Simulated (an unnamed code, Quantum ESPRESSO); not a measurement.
# Ballistic transmission: BN in line between two Li chains, part 2 of 4

Wanted: the transmission near the Fermi level and the conductance of this junction: BN in line between two Li chains.

Quantum ESPRESSO 7.5; plane-wave DFT, LDA, GBRV ultrasoft pseudopotentials; cross-check by the unnamed code with PAW datasets.

So far. Step 2 (SCF with pw.x): The run needed 82 iterations to bring the estimated error under 1e-07 Ry; the largest force on any atom, held or free, is 1.90 eV/Å.

**3. Transmission with pwcond.x**

Level of this step: transmission by pwcond, lead and junction from one cell; plane-wave DFT, LDA, GBRV ultrasoft pseudopotentials (Quantum ESPRESSO).

prefixt takes both regions from one run: the lead from 0 to bdl, the scattering region from bdl to bds (units of alat). ikind = 1 puts the same lead on both sides. The program's T_tot counts both spins in a run without spin; the tables below give T per spin.

The input, cond.in:

```
&inputcond
  outdir = './out'
  prefixt = 'scf'
  tran_file = 'cond.dat'
  bdl = 0.7866666667
  bds = 4.2578933333
  ikind = 1
  ewind = 4.0
  epsproj = 1e-05
  nz1 = 7
  energy0 = 2.0
  denergy = -0.1
/
1
  0.00000000 0.00000000 1.00000000
41
```

Command:

```sh
$ OMP_NUM_THREADS=1 mpirun -n 2 pwcond.x -in cond.in > cond.out
```

Log:

```text
[banner, memory and clock lines left out]
Program PWCOND v.7.5 starts

          URL

     ./out/scf.save/

     IMPORTANT: XC functional enforced from input :
     Exchange-correlation= PZ
                           (   1   1   0   0   0   0   0)
     Any further DFT definition will be discarded
     Please, verify this is what you really want

     negative rho (up, down):  1.513E-07 0.000E+00
     Reading collected, re-writing distributed wavefunctions

===== INPUT FILE containing all the regions =====

     GEOMETRY:

     lattice parameter (alat)  =      14.1729  a.u.
     the volume                =   12122.0248 (a.u.)^3
     the cross section         =     200.8724 (a.u.)^2
     l of the unit cell        =       4.2579 (alat)
     number of atoms/cell      =           12
     number of atomic types    =            3

     crystal axes: (cart. coord. in units of alat)
               a(1) = (  1.0000  0.0000  0.0000 )
               a(2) = (  0.0000  1.0000  0.0000 )
               a(3) = (  0.0000  0.0000  4.2579 )

   Cartesian axes

     site n.     atom                  positions (alat units)
          1        Li     tau(  1)=(  0.5000  0.5000  4.2579  )
          2        Li     tau(  2)=(  0.5000  0.5000  0.3933  )
          3        Li     tau(  3)=(  0.5000  0.5000  0.7867  )
          4        Li     tau(  4)=(  0.5000  0.5000  1.1800  )
          5        Li     tau(  5)=(  0.5000  0.5000  1.5733  )
          6        B      tau(  6)=(  0.5000  0.5000  1.8606  )
          7        N      tau(  7)=(  0.5000  0.5000  2.0313  )
          8        Li     tau(  8)=(  0.5000  0.5000  2.2912  )
          9        Li     tau(  9)=(  0.5000  0.5000  2.6846  )
         10        Li     tau( 10)=(  0.5000  0.5000  3.0779  )
         11        Li     tau( 11)=(  0.5000  0.5000  3.4712  )
         12        Li     tau( 12)=(  0.5000  0.5000  3.8646  )

     nr1s                      =           54
     nr2s                      =           54
     nr3s                      =          225
     nr1sx                     =           54
     nr2sx                     =           54
     nr3sx                     =          225
     nr1                       =           60
     nr2                       =           60
     nr3                       =          256
     nr1x                      =           60
     nr2x                      =           60
     nr3x                      =          256

 _______________________________
  Radii of nonlocal spheres:

     type       ibeta     ang. mom.          radius (alat units)
       Li         1         0                    0.1423
       Li         2         0                    0.1423
       Li         3         0                    0.1423
       Li         4         1                    0.1423
       Li         5         1                    0.1423
       B          1         0                    0.0882
       B          2         0                    0.0882
       B          3         1                    0.0882
       B          4         1                    0.0882
       N          1         0                    0.0853
       N          2         0                    0.0853
       N          3         1                    0.0853
       N          4         1                    0.0853
----- General information -----

--- T calc. with identical leads (ikind=1) ---

     nrx                       =           54
     nry                       =           54
     nz1                       =            7

     energy0               =         2.0E+00
     denergy               =        -1.0E-01
     nenergy               =         41
     ecut2d                =         3.4E+01
     ewind                 =         4.0E+00
     epsproj               =         1.0E-05

     number of k_|| points=    1
                       cryst. coord.
        k(    1) = (   0.0000000   0.0000000), wk =   1.0000000
----- Information about left/right lead -----

     nocros                   =            9
     noins                    =            9
     norb                     =           27
     norbf                    =           97
     nrz                      =           42

      iorb      type   ibeta   ang. mom.   m       position (alat)
        1        1       1        0        1   taunew(   1)=(  0.5000  0.5000  0.0000)
        2        1       2        0        1   taunew(   2)=(  0.5000  0.5000  0.0000)
        3        1       3        0        1   taunew(   3)=(  0.5000  0.5000  0.0000)
        4        1       4        1        1   taunew(   4)=(  0.5000  0.5000  0.0000)
        5        1       4        1        2   taunew(   5)=(  0.5000  0.5000  0.0000)
        6        1       4        1        3   taunew(   6)=(  0.5000  0.5000  0.0000)
        7        1       5        1        1   taunew(   7)=(  0.5000  0.5000  0.0000)
        8        1       5        1        2   taunew(   8)=(  0.5000  0.5000  0.0000)
        9        1       5        1        3   taunew(   9)=(  0.5000  0.5000  0.0000)
       10        1       1        0        1   taunew(  10)=(  0.5000  0.5000  0.3933)
       11        1       2        0        1   taunew(  11)=(  0.5000  0.5000  0.3933)
       12        1       3        0        1   taunew(  12)=(  0.5000  0.5000  0.3933)
       13        1       4        1        1   taunew(  13)=(  0.5000  0.5000  0.3933)
       14        1       4        1        2   taunew(  14)=(  0.5000  0.5000  0.3933)
       15        1       4        1        3   taunew(  15)=(  0.5000  0.5000  0.3933)
       16        1       5        1        1   taunew(  16)=(  0.5000  0.5000  0.3933)
       17        1       5        1        2   taunew(  17)=(  0.5000  0.5000  0.3933)
       18        1       5        1        3   taunew(  18)=(  0.5000  0.5000  0.3933)
       19        1       1        0        1   taunew(  19)=(  0.5000  0.5000  0.7867)
       20        1       2        0        1   taunew(  20)=(  0.5000  0.5000  0.7867)
       21        1       3        0        1   taunew(  21)=(  0.5000  0.5000  0.7867)
       22        1       4        1        1   taunew(  22)=(  0.5000  0.5000  0.7867)
       23        1       4        1        2   taunew(  23)=(  0.5000  0.5000  0.7867)
       24        1       4        1        3   taunew(  24)=(  0.5000  0.5000  0.7867)
       25        1       5        1        1   taunew(  25)=(  0.5000  0.5000  0.7867)
       26        1       5        1        2   taunew(  26)=(  0.5000  0.5000  0.7867)
       27        1       5        1        3   taunew(  27)=(  0.5000  0.5000  0.7867)
    k slab    z(k)  z(k+1)     crossing(iorb=1,norb)
    1   0.0000 0.0187 0.0187   111111111000000000000000000
[...]
63        1       2        0        1   taunew(  63)=(  0.5000  0.5000  2.2912)
       64        1       3        0        1   taunew(  64)=(  0.5000  0.5000  2.2912)
       65        1       4        1        1   taunew(  65)=(  0.5000  0.5000  2.2912)
       66        1       4        1        2   taunew(  66)=(  0.5000  0.5000  2.2912)
       67        1       4        1        3   taunew(  67)=(  0.5000  0.5000  2.2912)
       68        1       5        1        1   taunew(  68)=(  0.5000  0.5000  2.2912)
       69        1       5        1        2   taunew(  69)=(  0.5000  0.5000  2.2912)
       70        1       5        1        3   taunew(  70)=(  0.5000  0.5000  2.2912)
       71        1       1        0        1   taunew(  71)=(  0.5000  0.5000  2.6846)
       72        1       2        0        1   taunew(  72)=(  0.5000  0.5000  2.6846)
       73        1       3        0        1   taunew(  73)=(  0.5000  0.5000  2.6846)
       74        1       4        1        1   taunew(  74)=(  0.5000  0.5000  2.6846)
       75        1       4        1        2   taunew(  75)=(  0.5000  0.5000  2.6846)
       76        1       4        1        3   taunew(  76)=(  0.5000  0.5000  2.6846)
       77        1       5        1        1   taunew(  77)=(  0.5000  0.5000  2.6846)
       78        1       5        1        2   taunew(  78)=(  0.5000  0.5000  2.6846)
       79        1       5        1        3   taunew(  79)=(  0.5000  0.5000  2.6846)
       80        1       1        0        1   taunew(  80)=(  0.5000  0.5000  3.0779)
       81        1       2        0        1   taunew(  81)=(  0.5000  0.5000  3.0779)
       82        1       3        0        1   taunew(  82)=(  0.5000  0.5000  3.0779)
       83        1       4        1        1   taunew(  83)=(  0.5000  0.5000  3.0779)
       84        1       4        1        2   taunew(  84)=(  0.5000  0.5000  3.0779)
       85        1       4        1        3   taunew(  85)=(  0.5000  0.5000  3.0779)
       86        1       5        1        1   taunew(  86)=(  0.5000  0.5000  3.0779)
       87        1       5        1        2   taunew(  87)=(  0.5000  0.5000  3.0779)
       88        1       5        1        3   taunew(  88)=(  0.5000  0.5000  3.0779)
       89        1       1        0        1   taunew(  89)=(  0.5000  0.5000  3.4712)
       90        1       2        0        1   taunew(  90)=(  0.5000  0.5000  3.4712)
       91        1       3        0        1   taunew(  91)=(  0.5000  0.5000  3.4712)
       92        1       4        1        1   taunew(  92)=(  0.5000  0.5000  3.4712)
       93        1       4        1        2   taunew(  93)=(  0.5000  0.5000  3.4712)
       94        1       4        1        3   taunew(  94)=(  0.5000  0.5000  3.4712)
       95        1       5        1        1   taunew(  95)=(  0.5000  0.5000  3.4712)
       96        1       5        1        2   taunew(  96)=(  0.5000  0.5000  3.4712)
       97        1       5        1        3   taunew(  97)=(  0.5000  0.5000  3.4712)
 ngper, shell number =          545          70
 ngper, n2d =          545         126
---  E-Ef =    2.0000000  k =    0.0000000   0.0000000
---  ie =          1  ik =          1
 Nchannels of the left tip =            2
 Right moving states:
   k1(2pi/a)   k2(2pi/a)   E-Ef (eV)
   0.2511086  -0.0000002   2.0000000
   0.2511086  -0.0000002   2.0000000
 Left moving states:
   k1(2pi/a)   k2(2pi/a)   E-Ef (eV)
  -0.2511086  -0.0000002   2.0000000
  -0.2511086  -0.0000002   2.0000000

 to transmit
 Band j to band i transmissions and reflections:
    j         i     |T_ij|^2    |R_ij|^2

    1 -->     1     0.00078     0.00446
    1 -->     2     0.00000     0.99476
   Total T_j, R_j =    0.00078  0.99922

    2 -->     1     0.00000     0.99476
    2 -->     2     0.00078     0.00446
   Total T_j, R_j =    0.00078  0.99922

E-Ef(ev), T(x2 spins) =    2.0000000   0.0031311
---  E-Ef =    1.9000000  k =    0.0000000   0.0000000
---  ie =          2  ik =          1
 Nchannels of the left tip =            2
 Right moving states:
   k1(2pi/a)   k2(2pi/a)   E-Ef (eV)
   0.1984627  -0.0000002   1.9000000
   0.1984627  -0.0000002   1.9000000
 Left moving states:
   k1(2pi/a)   k2(2pi/a)   E-Ef (eV)
  -0.1984627  -0.0000002   1.9000000
  -0.1984627  -0.0000002   1.9000000

 to transmit
 Band j to band i transmissions and reflections:
    j         i     |T_ij|^2    |R_ij|^2

    1 -->     1     0.00038     0.01066
    1 -->     2     0.00000     0.98896
   Total T_j, R_j =    0.00038  0.99962

    2 -->     1     0.00000     0.98896
    2 -->     2     0.00038     0.01066
   Total T_j, R_j =    0.00038  0.99962

E-Ef(ev), T(x2 spins) =    1.9000000   0.0015293
---  E-Ef =    1.8000000  k =    0.0000000   0.0000000
---  ie =          3  ik =          1
 Nchannels of the left tip =            2
 Right moving states:
   k1(2pi/a)   k2(2pi/a)   E-Ef (eV)
   0.1254577  -0.0000002   1.8000000
   0.1254577  -0.0000002   1.8000000
 Left moving states:
   k1(2pi/a)   k2(2pi/a)   E-Ef (eV)
  -0.1254577  -0.0000002   1.8000000
  -0.1254577  -0.0000002   1.8000000

 to transmit
 Band j to band i transmissions and reflections:
    j         i     |T_ij|^2    |R_ij|^2

    1 -->     1     0.00011     0.24767
    1 -->     2     0.00000     0.75222
   Total T_j, R_j =    0.00011  0.99989

    2 -->     1     0.00000     0.75222
    2 -->     2     0.00011     0.24767
   Total T_j, R_j =    0.00011  0.99989

E-Ef(ev), T(x2 spins) =    1.8000000   0.0004586
[... further energies and points left out ...]
---  E-Ef =   -1.8000000  k =    0.0000000   0.0000000
---  ie =         39  ik =          1
 Nchannels of the left tip =            0
 Right moving states:
   k1(2pi/a)   k2(2pi/a)   E-Ef (eV)
 Left moving states:
   k1(2pi/a)   k2(2pi/a)   E-Ef (eV)

 to transmit
          E-Ef(ev), T =   -1.8000000   0.0000000
---  E-Ef =   -1.9000000  k =    0.0000000   0.0000000
---  ie =         40  ik =          1
 Nchannels of the left tip =            0
 Right moving states:
   k1(2pi/a)   k2(2pi/a)   E-Ef (eV)
 Left moving states:
   k1(2pi/a)   k2(2pi/a)   E-Ef (eV)

 to transmit
          E-Ef(ev), T =   -1.9000000   0.0000000
---  E-Ef =   -2.0000000  k =    0.0000000   0.0000000
---  ie =         41  ik =          1
 Nchannels of the left tip =            0
 Right moving states:
   k1(2pi/a)   k2(2pi/a)   E-Ef (eV)
 Left moving states:
   k1(2pi/a)   k2(2pi/a)   E-Ef (eV)

 to transmit
          E-Ef(ev), T =   -2.0000000   0.0000000
   T_tot     2.00000      0.31311E-02
   T_tot     1.90000      0.15293E-02
   T_tot     1.80000      0.45857E-03
   T_tot     1.70000      0.00000E+00
   T_tot     1.60000      0.00000E+00
   T_tot     1.50000      0.00000E+00
   T_tot     1.40000      0.00000E+00
   T_tot     1.30000      0.13227E-01
   T_tot     1.20000      0.12924E-01
   T_tot     1.10000      0.11694E-01
   T_tot     1.00000      0.10622E-01
   T_tot     0.90000      0.98443E-02
   T_tot     0.80000      0.94294E-02
   T_tot     0.70000      0.94135E-02
   T_tot     0.60000      0.98212E-02
   T_tot     0.50000      0.10706E-01
   T_tot     0.40000      0.12223E-01
   T_tot     0.30000      0.14778E-01
   T_tot     0.20000      0.19315E-01
   T_tot     0.10000      0.27095E-01
   T_tot    -0.00000      0.00000E+00
   T_tot    -0.10000      0.15165E+00
   T_tot    -0.20000      0.51159E+00
   T_tot    -0.30000      0.12967E+00
   T_tot    -0.40000      0.25418E-01
   T_tot    -0.50000      0.68573E-02
   T_tot    -0.60000      0.18741E-02
   T_tot    -0.70000      0.32988E-03
   T_tot    -0.80000      0.00000E+00
   T_tot    -0.90000      0.00000E+00
   T_tot    -1.00000      0.00000E+00
   T_tot    -1.10000      0.00000E+00
   T_tot    -1.20000      0.00000E+00
   T_tot    -1.30000      0.00000E+00
   T_tot    -1.40000      0.00000E+00
   T_tot    -1.50000      0.00000E+00
   T_tot    -1.60000      0.00000E+00
   T_tot    -1.70000      0.00000E+00
   T_tot    -1.80000      0.00000E+00
   T_tot    -1.90000      0.00000E+00
   T_tot    -2.00000      0.00000E+00

Note: The following floating-point exceptions are signalling: IEEE_UNDERFLOW_FLAG
Note: The following floating-point exceptions are signalling: IEEE_UNDERFLOW_FLAG
```

The run finished, but its numbers are not taken as the system's. The fault: a transmission that the second code doesn't bear out within a factor of two.

(Part 2 of 4 ends here.)

[Logs are printed without paths, hosts, clocks, repeated set-up lines and the standing remarks that a program may print on its own settings, such as how far it seeks lower states.]

[Hosts, paths, dates, database ids (printed as entryN), source tags and the programs' standing remarks are cut or masked in the printed files.]

[Maps of the electrostatic potential energy from the unnamed code leave out the sawtooth potential of an applied field or a dipole correction, so their vacuum need not be flat; planar profiles and work functions include it.]
